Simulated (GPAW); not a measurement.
**Ti3InC (Pm-3m): the Ti L₃ absorption edge**

What does one-electron theory with a core hole give for the Ti L₃ edge of Ti3InC (Pm-3m)?

Method: X-ray absorption from dipole matrix elements to empty bands, plane-wave PAW LDA, in GPAW 26.7.0.

This is a report of a sequence of runs, with most program output left out.

### 1. Starting point

It takes space group Pm-3m (No. 221, cubic). Conventional cell: a = 4.236 Å, b = 4.236 Å, c = 4.236 Å, α = 90.00°, β = 90.00°, γ = 90.00°. In has 12 Ti at 2.99 Å nearest. Ti has 2 C at 2.12 Å and 4 In at 2.99 Å and 8 Ti at 2.99 Å nearest. Nearest to C lie 6 Ti at 2.12 Å. Farther neighbours are not listed.

Coordinates:

```cif
data_structure
_symmetry_space_group_name_H-M 'Pm-3m'
_symmetry_Int_Tables_number 221
_cell_length_a 4.2356
_cell_length_b 4.2356
_cell_length_c 4.2356
_cell_angle_alpha 90.000
_cell_angle_beta 90.000
_cell_angle_gamma 90.000
_cell_volume 75.99
loop_
_atom_site_label
_atom_site_type_symbol
_atom_site_symmetry_multiplicity
_atom_site_Wyckoff_symbol
_atom_site_fract_x
_atom_site_fract_y
_atom_site_fract_z
_atom_site_occupancy
In1 In 1 a 0.00000 0.00000 0.00000 1
Ti1 Ti 3 c 0.00000 0.50000 0.50000 1
C1 C 1 b 0.50000 0.50000 0.50000 1
```

### 2. Ground state of the crystal

The ground state comes first: it tells whether the system has a gap, which decides how the excited electron is treated.

The input, scf.py:

```python
import numpy as np
from ase import Atoms
from ase.parallel import parprint, paropen
from gpaw import GPAW, PW, FermiDirac, Mixer, MixerDif, setup_paths
from gpaw.test import gen
setup_paths.insert(0, '.')
gen('Ti', name='nch2p', xcname='LDA', corehole=(2, 1, 0), write_xml=True)
from gpaw.mpi import world
world.barrier()

atoms = Atoms('InTi3C',
    cell=[[4.23556108, 0, 0],
     [0, 4.23556108, 0],
     [0, 0, 4.23556108]],
    scaled_positions=[[0, 0, 0],
     [0, 0.5, 0.5],
     [0.5, 0, 0.5],
     [0.5, 0.5, 0],
     [0.5, 0.5, 0.5]],
    pbc=True)
atoms.calc = calc = GPAW(legacy_gpaw=True, mode=PW(430, force_complex_dtype=True), xc='LDA', setups={1: 'nch2p'},
    kpts={'size': (6, 6, 6), 'gamma': True}, occupations=FermiDirac(0.05),
    charge=0, mixer=Mixer(0.1, 5, 50), maxiter=150,
    convergence={'density': 0.0001, 'eigenstates': 1e-6}, txt='scf.txt')
energy = atoms.get_potential_energy() + calc.get_reference_energy()
ef = calc.get_fermi_level()
out = dict(energy=energy, fermi=ef, forces=atoms.get_forces().tolist())
parprint(f'all-electron energy {energy:.4f} eV, Fermi level {ef:.4f} eV')
ev = np.array([[calc.get_eigenvalues(k, s) for k in range(len(calc.get_ibz_k_points()))] for s in range(calc.get_number_of_spins())])
out['homo'], out['lumo'], out['counts'] = ev[ev < ef].max(), ev[ev > ef].min(), sorted(set((ev < ef).sum((0, 2)).tolist()))
out['filled'] = (ev[:, 0] < ef).sum(1).tolist()
import json
with paropen('out.json', 'w') as f:
    json.dump(out, f)
```

The run is started by

```sh
$ OMP_NUM_THREADS=1 mpirun -n 4 gpaw python scf.py
```

It took 13 s on 4 MPI ranks of Intel Xeon Platinum 8488C (Sapphire Rapids), shared host; peak memory 0.21 GiB.

The mesh shows no gap, so the system is treated as a metal and the core electron is put at the Fermi level (neutral cell).

### 3. Spectrum without a core hole, Ti atom 2

This cheap baseline ignores the attraction of the hole: it shows the absorber's empty states as they are in the ground state. The data set with a hole of occupation 0 only carries the core orbital.

The absorber has 2 C at 2.12 Å (linear, site symmetry 4/mmm).

The input, xas.py:

```python
import numpy as np
from ase import Atoms
from ase.parallel import parprint, paropen
from gpaw import GPAW, PW, FermiDirac, Mixer, MixerDif, setup_paths
from gpaw.test import gen
setup_paths.insert(0, '.')
gen('Ti', name='nch2p', xcname='LDA', corehole=(2, 1, 0), write_xml=True)
from gpaw.mpi import world
world.barrier()

atoms = Atoms('InTi3C',
    cell=[[4.23556108, 0, 0],
     [0, 4.23556108, 0],
     [0, 0, 4.23556108]],
    scaled_positions=[[0, 0, 0],
     [0, 0.5, 0.5],
     [0.5, 0, 0.5],
     [0.5, 0.5, 0],
     [0.5, 0.5, 0.5]],
    pbc=True)
atoms.calc = calc = GPAW(legacy_gpaw=True, mode=PW(430, force_complex_dtype=True), xc='LDA', setups={1: 'nch2p'},
    kpts={'size': (8, 8, 8), 'gamma': True}, occupations=FermiDirac(0.1),
    charge=0, mixer=Mixer(0.1, 5, 50), maxiter=150,
    convergence={'density': 0.0001, 'eigenstates': 1e-6}, txt='scf.txt')
energy = atoms.get_potential_energy() + calc.get_reference_energy()
ef = calc.get_fermi_level()
out = dict(energy=energy, fermi=ef, forces=atoms.get_forces().tolist())
parprint(f'all-electron energy {energy:.4f} eV, Fermi level {ef:.4f} eV')
ev = np.array([[calc.get_eigenvalues(k, s) for k in range(len(calc.get_ibz_k_points()))] for s in range(calc.get_number_of_spins())])
out['homo'], out['lumo'], out['counts'] = ev[ev < ef].max(), ev[ev > ef].min(), sorted(set((ev < ef).sum((0, 2)).tolist()))
out['filled'] = (ev[:, 0] < ef).sum(1).tolist()

from ase.units import Ha
from gpaw.xas import dipole_matrix_elements
nb = int(calc.get_number_of_electrons() / 2) + 63
top, nb = nb, nb + 8 + nb // 12
nscf = calc.fixed_density(kpts={'size': (7, 7, 7), 'gamma': True}, nbands=nb,
    convergence={'bands': top, 'eigenstates': 5e-3}, maxiter=60, txt='nscf.txt')
cell = atoms.cell.array
ops = [cell.T @ U.T @ np.linalg.inv(cell.T) for U in nscf.wfs.kd.symmetry.op_scc]
E = np.arange(-25, 34, 0.1)
fwhm = np.interp(E, [4, 25], [0.9, 3.5])
Y, X, zero, highest = 0, 0, 1e9, 1e9
for spin in range(nscf.get_number_of_spins()):
    wfs = nscf.wfs
    mine = wfs.bd.get_slice()  # this rank's bands
    A = dipole_matrix_elements(wfs.setups[1])
    eps = np.zeros((wfs.kd.nibzkpts, nb))
    d = np.zeros((3, A.shape[1], wfs.kd.nibzkpts, nb), complex)
    for kpt in wfs.kpt_u:
        if kpt.s == spin and 1 in kpt.P_ani:
            eps[kpt.k, mine] = kpt.eps_n * Ha
            d[:, :, kpt.k, mine] = (kpt.weight * wfs.nspins / 2) ** 0.5 * np.inner(A, kpt.P_ani[1])
    world.sum(eps)
    world.sum(d)
    T = np.einsum('amkn,bmkn->abkn', d, d.conj()).real
    T = sum(np.einsum('ai,ijkn,bj->abkn', R, T, R) for R in ops) / len(ops)
    empty = eps > ef
    zero, highest = min(zero, eps[empty].min()), min(highest, eps[:, top - 1].min())
    lines = [(eps, T, empty)] if spin == 0 else lines + [(eps, T, empty)]
for eps, T, empty in lines:
    f = np.einsum('aakn->akn', T).reshape(3, -1)
    x = eps.ravel() - zero
    w = np.interp(x, E, fwhm) / 2.35482
    g = np.exp(-0.5 * ((E[:, None] - x) / w) ** 2) / (w * (2 * np.pi) ** 0.5)
    Y = Y + (f * empty.ravel()) @ g.T
    X = X + (f * ~empty.ravel()) @ g.T
out.update(E=E.round(2).tolist(), xas=Y.tolist(), xes=X.tolist(), zero=zero, valid=highest - zero, nk=len(eps), nb=nb)
for i in range(0, len(E), 10):
    parprint(f'{E[i]:7.2f}', *(f'{v:10.3e}' for v in Y[:, i]))
import json
with paropen('out.json', 'w') as f:
    json.dump(out, f)
```

The run is started by

```sh
$ OMP_NUM_THREADS=1 mpirun -n 4 gpaw python xas.py
```

Run time: 36 s. Hardware: 4 MPI ranks; peak memory 0.32 GiB; 2.4 min of CPU time.

The Ti L₃ spectrum, Ti atom 2, no core hole (energy from the lowest empty level; intensity scaled to a mean of 1 over the first 20 eV):

| E (eV) | intensity |
| --- | --- |
| -2.0 | 0.00 |
| -1.5 | 0.00 |
| -1.0 | 0.01 |
| -0.5 | 0.20 |
| 0.0 | 1.22 |
| 0.5 | 2.62 |
| 1.0 | 3.07 |
| 1.5 | 3.73 |
| 2.0 | 2.94 |
| 2.5 | 2.36 |
| 3.0 | 3.44 |
| 3.5 | 2.93 |
| 4.0 | 1.58 |
| 4.5 | 1.04 |
| 5.0 | 0.97 |
| 5.5 | 1.08 |
| 6.0 | 1.03 |
| 6.5 | 0.81 |
| 7.0 | 0.62 |
| 7.5 | 0.59 |
| 8.0 | 0.67 |
| 8.5 | 0.71 |
| 9.0 | 0.65 |
| 9.5 | 0.56 |
| 10.0 | 0.47 |
| 10.5 | 0.40 |
| 11.0 | 0.37 |
| 11.5 | 0.38 |
| 12.0 | 0.39 |
| 12.5 | 0.40 |
| 13.0 | 0.43 |
| 13.5 | 0.45 |
| 14.0 | 0.48 |
| 14.5 | 0.49 |
| 15.0 | 0.48 |
| 15.5 | 0.45 |
| 16.0 | 0.39 |
| 16.5 | 0.33 |
| 17.0 | 0.28 |
| 17.5 | 0.26 |
| 18.0 | 0.26 |
| 18.5 | 0.28 |
| 19.0 | 0.31 |
| 19.5 | 0.36 |
| 20.0 | 0.39 |
| 20.5 | 0.42 |
| 21.0 | 0.43 |
| 21.5 | 0.42 |
| 22.0 | 0.40 |
| 22.5 | 0.38 |
| 23.0 | 0.36 |
| 23.5 | 0.35 |
| 24.0 | 0.35 |
| 24.5 | 0.35 |
| 25.0 | 0.34 |
| 25.5 | 0.34 |
| 26.0 | 0.34 |
| 26.5 | 0.34 |
| 27.0 | 0.33 |
| 27.5 | 0.33 |
| 28.0 | 0.34 |
| 28.5 | 0.34 |
| 29.0 | 0.35 |
| 29.5 | 0.35 |
| 30.0 | 0.35 |
| 30.5 | 0.35 |
| 31.0 | 0.34 |
| 31.5 | 0.33 |
| 32.0 | 0.31 |

Main maxima below 30 eV (height): 1.6 eV (3.75), 3.1 eV (3.53), 5.7 eV (1.09), 8.4 eV (0.71), 14.6 eV (0.49) and 21.0 eV (0.43). At an L edge the dipole rule selects empty d (and weakly s) states on the absorber, and the strong line at the onset measures the empty part of its d band. 2p–3d multiplets, which reshape such L edges, aren't in a one-electron spectrum.

The same matrix elements for filled bands give the Ti L₃ emission of Ti atom 2 (ground-state approximation; energy from the lowest empty level, largest value 1):

| E (eV) | emission |
| --- | --- |
| -24.00 | 0.00 |
| -23.25 | 0.00 |
| -22.50 | 0.00 |
| -21.75 | 0.00 |
| -21.00 | 0.00 |
| -20.25 | 0.00 |
| -19.50 | 0.00 |
| -18.75 | 0.00 |
| -18.00 | 0.00 |
| -17.25 | 0.00 |
| -16.50 | 0.00 |
| -15.75 | 0.00 |
| -15.00 | 0.00 |
| -14.25 | 0.00 |
| -13.50 | 0.00 |
| -12.75 | 0.00 |
| -12.00 | 0.00 |
| -11.25 | 0.02 |
| -10.50 | 0.04 |
| -9.75 | 0.02 |
| -9.00 | 0.00 |
| -8.25 | 0.00 |
| -7.50 | 0.01 |
| -6.75 | 0.03 |
| -6.00 | 0.03 |
| -5.25 | 0.08 |
| -4.50 | 0.23 |
| -3.75 | 0.27 |
| -3.00 | 0.37 |
| -2.25 | 0.70 |
| -1.50 | 0.97 |
| -0.75 | 0.90 |
| 0.00 | 0.65 |
| 0.75 | 0.04 |
| 1.50 | 0.00 |
| 2.25 | 0.00 |
| 3.00 | 0.00 |

Emission maxima: -1.6 eV (1.00) and -0.4 eV (0.97).

### 4. Reference energy of the supercell

The photon energy needs a difference of total energies, so the cell and mesh of the coming hole run are first run without a hole.

scf.py: that of step 2 with these lines changed.

```diff
@@ -10,14 +10,19 @@
 
-atoms = Atoms('InTi3C',
-    cell=[[4.23556108, 0, 0],
-     [0, 4.23556108, 0],
-     [0, 0, 4.23556108]],
+atoms = Atoms('In2Ti6C2',
+    cell=[[4.23556108, 0, 4.23556108],
+     [0, 4.23556108, 4.23556108],
+     [-4.23556108, 0, 4.23556108]],
     scaled_positions=[[0, 0, 0],
+     [0.5, 0, 0.5],
+     [0, 0.5, 0],
+     [0.5, 0.5, 0.5],
+     [0.5, 0, 0],
+     [0, 0, 0.5],
      [0, 0.5, 0.5],
-     [0.5, 0, 0.5],
      [0.5, 0.5, 0],
-     [0.5, 0.5, 0.5]],
+     [0.25, 0.5, 0.75],
+     [0.75, 0.5, 0.25]],
     pbc=True)
-atoms.calc = calc = GPAW(legacy_gpaw=True, mode=PW(430, force_complex_dtype=True), xc='LDA', setups={1: 'nch2p'},
-    kpts={'size': (6, 6, 6), 'gamma': True}, occupations=FermiDirac(0.05),
+atoms.calc = calc = GPAW(legacy_gpaw=True, mode=PW(430, force_complex_dtype=True), xc='LDA', setups={2: 'nch2p'},
+    kpts={'size': (6, 6, 6), 'gamma': True}, occupations=FermiDirac(0.1),
     charge=0, mixer=Mixer(0.1, 5, 50), maxiter=150,
```

The run is started by

```sh
$ OMP_NUM_THREADS=1 mpirun -n 4 gpaw python scf.py
```

Wall time 90 s (4 MPI ranks); peak memory 0.32 GiB; 6 min of CPU time.

Reference energy: -460827.662 eV with the cores included.

### 5. Spectrum with XCH, Ti atom 2

The holes are 6.0 Å apart. In GPAW the data set carries the hole's charge, so charge=0 means a charged cell and charge=-1 a neutral one. The excited electron is kept in the cell, where it fills the lowest empty states and screens the hole. After the field has converged, empty bands are computed with the density fixed and the dipole matrix elements are summed.

xas.py: that of step 3 with these lines changed.

```diff
@@ -6,3 +6,3 @@
 setup_paths.insert(0, '.')
-gen('Ti', name='nch2p', xcname='LDA', corehole=(2, 1, 0), write_xml=True)
+gen('Ti', name='fch2p', xcname='LDA', corehole=(2, 1, 1), write_xml=True)
 from gpaw.mpi import world
@@ -10,15 +10,20 @@
 
-atoms = Atoms('InTi3C',
-    cell=[[4.23556108, 0, 0],
-     [0, 4.23556108, 0],
-     [0, 0, 4.23556108]],
+atoms = Atoms('In2Ti6C2',
+    cell=[[4.23556108, 0, 4.23556108],
+     [0, 4.23556108, 4.23556108],
+     [-4.23556108, 0, 4.23556108]],
     scaled_positions=[[0, 0, 0],
+     [0.5, 0, 0.5],
+     [0, 0.5, 0],
+     [0.5, 0.5, 0.5],
+     [0.5, 0, 0],
+     [0, 0, 0.5],
      [0, 0.5, 0.5],
-     [0.5, 0, 0.5],
      [0.5, 0.5, 0],
-     [0.5, 0.5, 0.5]],
+     [0.25, 0.5, 0.75],
+     [0.75, 0.5, 0.25]],
     pbc=True)
-atoms.calc = calc = GPAW(legacy_gpaw=True, mode=PW(430, force_complex_dtype=True), xc='LDA', setups={1: 'nch2p'},
-    kpts={'size': (8, 8, 8), 'gamma': True}, occupations=FermiDirac(0.1),
-    charge=0, mixer=Mixer(0.1, 5, 50), maxiter=150,
+atoms.calc = calc = GPAW(legacy_gpaw=True, mode=PW(430, force_complex_dtype=True), xc='LDA', setups={2: 'fch2p'},
+    kpts={'size': (6, 6, 6), 'gamma': True}, occupations=FermiDirac(0.1),
+    charge=-1, mixer=Mixer(0.1, 5, 50), maxiter=150,
     convergence={'density': 0.0001, 'eigenstates': 1e-6}, txt='scf.txt')
@@ -34,3 +39,3 @@
 from gpaw.xas import dipole_matrix_elements
-nb = int(calc.get_number_of_electrons() / 2) + 63
+nb = int(calc.get_number_of_electrons() / 2) + 123
 top, nb = nb, nb + 8 + nb // 12
@@ -40,3 +45,3 @@
 ops = [cell.T @ U.T @ np.linalg.inv(cell.T) for U in nscf.wfs.kd.symmetry.op_scc]
-E = np.arange(-25, 34, 0.1)
+E = np.arange(-6, 34, 0.1)
 fwhm = np.interp(E, [4, 25], [0.9, 3.5])
@@ -46,3 +51,3 @@
     mine = wfs.bd.get_slice()  # this rank's bands
-    A = dipole_matrix_elements(wfs.setups[1])
+    A = dipole_matrix_elements(wfs.setups[2])
     eps = np.zeros((wfs.kd.nibzkpts, nb))
@@ -50,5 +55,5 @@
     for kpt in wfs.kpt_u:
-        if kpt.s == spin and 1 in kpt.P_ani:
+        if kpt.s == spin and 2 in kpt.P_ani:
             eps[kpt.k, mine] = kpt.eps_n * Ha
-            d[:, :, kpt.k, mine] = (kpt.weight * wfs.nspins / 2) ** 0.5 * np.inner(A, kpt.P_ani[1])
+            d[:, :, kpt.k, mine] = (kpt.weight * wfs.nspins / 2) ** 0.5 * np.inner(A, kpt.P_ani[2])
     world.sum(eps)
```

The run is started by

```sh
$ OMP_NUM_THREADS=1 mpirun -n 4 gpaw python xas.py
```

It took 3.3 min on 4 MPI ranks; peak memory 0.63 GiB; 13 min of CPU time.

The Ti L₃ spectrum, Ti atom 2, excited-electron core hole (neutral cell) (energy from the lowest empty level; intensity scaled to a mean of 1 over the first 20 eV):

| E (eV) | intensity |
| --- | --- |
| -2.00 | 0.00 |
| -1.25 | 0.00 |
| -0.50 | 0.48 |
| 0.25 | 4.59 |
| 1.00 | 4.88 |
| 1.75 | 2.71 |
| 2.50 | 3.19 |
| 3.25 | 1.72 |
| 4.00 | 0.99 |
| 4.75 | 1.01 |
| 5.50 | 0.99 |
| 6.25 | 0.54 |
| 7.00 | 0.40 |
| 7.75 | 0.50 |
| 8.50 | 0.56 |
| 9.25 | 0.49 |
| 10.00 | 0.37 |
| 10.75 | 0.32 |
| 11.50 | 0.34 |
| 12.25 | 0.37 |
| 13.00 | 0.40 |
| 13.75 | 0.44 |
| 14.50 | 0.46 |
| 15.25 | 0.43 |
| 16.00 | 0.35 |
| 16.75 | 0.27 |
| 17.50 | 0.24 |
| 18.25 | 0.26 |
| 19.00 | 0.31 |
| 19.75 | 0.37 |
| 20.50 | 0.41 |
| 21.25 | 0.41 |
| 22.00 | 0.38 |
| 22.75 | 0.36 |
| 23.50 | 0.34 |
| 24.25 | 0.34 |
| 25.00 | 0.34 |
| 25.75 | 0.34 |
| 26.50 | 0.33 |
| 27.25 | 0.33 |
| 28.00 | 0.33 |
| 28.75 | 0.34 |
| 29.50 | 0.35 |
| 30.25 | 0.35 |
| 31.00 | 0.33 |
| 31.75 | 0.31 |

Main maxima below 30 eV (height): 0.6 eV (5.55), 2.5 eV (3.19), 5.1 eV (1.09), 8.4 eV (0.56), 14.5 eV (0.46) and 20.9 eV (0.41). 

The total-energy difference is 455.27 eV. Two terms are added: -1.48 eV, since the hole is spin-paired here and a spin-polarised one costs that much less in the free atom (computed apart); −2.13 eV, a third of the tabulated L₂–L₃ splitting, since the scalar-relativistic hole is their mean. The photon energy is then 451.66 eV. The tabulated edge of the element is 453.8 eV. The functional leaves an error of a few eV in such absolute values.

### 6. Spectrum with FCH, Ti atom 2

The holes are 6.0 Å apart. In GPAW the data set carries the hole's charge, so charge=0 means a charged cell and charge=-1 a neutral one. The excited electron is left out and a uniform background balances the charge. After the field has converged, empty bands are computed with the density fixed and the dipole matrix elements are summed.

Changed against the first core-hole run: core hole to FCH.

xas.py: that of step 5 with these lines changed.

```diff
@@ -27,3 +27,3 @@
     kpts={'size': (6, 6, 6), 'gamma': True}, occupations=FermiDirac(0.1),
-    charge=-1, mixer=Mixer(0.1, 5, 50), maxiter=150,
+    charge=0, mixer=Mixer(0.1, 5, 50), maxiter=150,
     convergence={'density': 0.0001, 'eigenstates': 1e-6}, txt='scf.txt')
```

It took 3.2 min on 4 MPI ranks; peak memory 0.63 GiB; 13 min of CPU time.

| E (eV) | first run | this run |
| --- | --- | --- |
| -2.0 | 0.00 | 0.00 |
| -1.0 | 0.02 | 0.02 |
| 0.0 | 2.97 | 2.85 |
| 1.0 | 4.88 | 5.17 |
| 2.0 | 2.63 | 2.58 |
| 3.0 | 2.25 | 2.27 |
| 4.0 | 0.99 | 0.98 |
| 5.0 | 1.08 | 1.02 |
| 6.0 | 0.67 | 0.72 |
| 7.0 | 0.40 | 0.37 |
| 8.0 | 0.53 | 0.47 |
| 9.0 | 0.52 | 0.52 |
| 10.0 | 0.37 | 0.39 |
| 11.0 | 0.32 | 0.31 |
| 12.0 | 0.36 | 0.34 |
| 13.0 | 0.40 | 0.38 |
| 14.0 | 0.45 | 0.43 |
| 15.0 | 0.45 | 0.45 |
| 16.0 | 0.35 | 0.36 |
| 17.0 | 0.26 | 0.26 |
| 18.0 | 0.25 | 0.24 |
| 19.0 | 0.31 | 0.28 |
| 20.0 | 0.38 | 0.36 |
| 21.0 | 0.41 | 0.40 |
| 22.0 | 0.38 | 0.38 |
| 23.0 | 0.35 | 0.35 |
| 24.0 | 0.34 | 0.33 |
| 25.0 | 0.34 | 0.33 |
| 26.0 | 0.33 | 0.33 |
| 27.0 | 0.33 | 0.32 |
| 28.0 | 0.33 | 0.32 |
| 29.0 | 0.34 | 0.33 |
| 30.0 | 0.35 | 0.34 |
| 31.0 | 0.33 | 0.33 |
| 32.0 | 0.31 | 0.31 |

Against the first run the r.m.s. difference is 5 %. The highest intensity below 24 eV goes from 0.6 eV (5.55) to 0.7 eV (5.77).

The photon energy of the zero moves by -0.11 eV.

### 7. Spectrum with HCH, Ti atom 2

The holes are 6.0 Å apart. The data set carries half a charge, which charge=0 leaves uncompensated but for the background. Half a hole is Slater's transition state, a compromise that weakens the attraction. After the field has converged, empty bands are computed with the density fixed and the dipole matrix elements are summed.

Changed against the first core-hole run: core hole from full to half.

xas.py: that of step 6 with these lines changed.

```diff
@@ -6,3 +6,3 @@
 setup_paths.insert(0, '.')
-gen('Ti', name='fch2p', xcname='LDA', corehole=(2, 1, 1), write_xml=True)
+gen('Ti', name='hch2p', xcname='LDA', corehole=(2, 1, 0.5), write_xml=True)
 from gpaw.mpi import world
@@ -25,3 +25,3 @@
     pbc=True)
-atoms.calc = calc = GPAW(legacy_gpaw=True, mode=PW(430, force_complex_dtype=True), xc='LDA', setups={2: 'fch2p'},
+atoms.calc = calc = GPAW(legacy_gpaw=True, mode=PW(430, force_complex_dtype=True), xc='LDA', setups={2: 'hch2p'},
     kpts={'size': (6, 6, 6), 'gamma': True}, occupations=FermiDirac(0.1),
```

Run time: 3.4 min. Hardware: 4 MPI ranks; peak memory 0.62 GiB; 14 min of CPU time.

| E (eV) | first run | this run |
| --- | --- | --- |
| -2.0 | 0.00 | 0.00 |
| -1.0 | 0.02 | 0.01 |
| 0.0 | 2.97 | 1.94 |
| 1.0 | 4.88 | 4.49 |
| 2.0 | 2.63 | 2.57 |
| 3.0 | 2.25 | 3.02 |
| 4.0 | 0.99 | 1.11 |
| 5.0 | 1.08 | 1.00 |
| 6.0 | 0.67 | 0.88 |
| 7.0 | 0.40 | 0.46 |
| 8.0 | 0.53 | 0.55 |
| 9.0 | 0.52 | 0.57 |
| 10.0 | 0.37 | 0.41 |
| 11.0 | 0.32 | 0.33 |
| 12.0 | 0.36 | 0.36 |
| 13.0 | 0.40 | 0.40 |
| 14.0 | 0.45 | 0.45 |
| 15.0 | 0.45 | 0.46 |
| 16.0 | 0.35 | 0.37 |
| 17.0 | 0.26 | 0.27 |
| 18.0 | 0.25 | 0.24 |
| 19.0 | 0.31 | 0.29 |
| 20.0 | 0.38 | 0.37 |
| 21.0 | 0.41 | 0.41 |
| 22.0 | 0.38 | 0.39 |
| 23.0 | 0.35 | 0.35 |
| 24.0 | 0.34 | 0.34 |
| 25.0 | 0.34 | 0.33 |
| 26.0 | 0.33 | 0.33 |
| 27.0 | 0.33 | 0.33 |
| 28.0 | 0.33 | 0.33 |
| 29.0 | 0.34 | 0.33 |
| 30.0 | 0.35 | 0.34 |
| 31.0 | 0.33 | 0.33 |
| 32.0 | 0.31 | 0.31 |

The scaled spectrum changes by 21 % r.m.s. A shift of +0.2 eV leaves 12 %. The highest intensity below 24 eV goes from 0.6 eV (5.55) to 0.9 eV (4.49).

[end of part 1 of 2]

[Logs are printed without paths, hosts, clocks, repeated set-up lines and the standing remarks that a program may print on its own settings, such as how far it seeks lower states.]

[Hosts, paths, dates, database ids (printed as entryN), source tags and the programs' standing remarks are cut or masked in the printed files.]

[Lists of maxima count a maximum above −3 eV only where it reaches 4 % of the highest in the window and stands out from its surroundings by 2 % of it (1.5 % where it reaches 55 %); shoulders and weaker maxima are passed over, and of the rest the first, up to two pre-edge ones and the few strongest are named.]
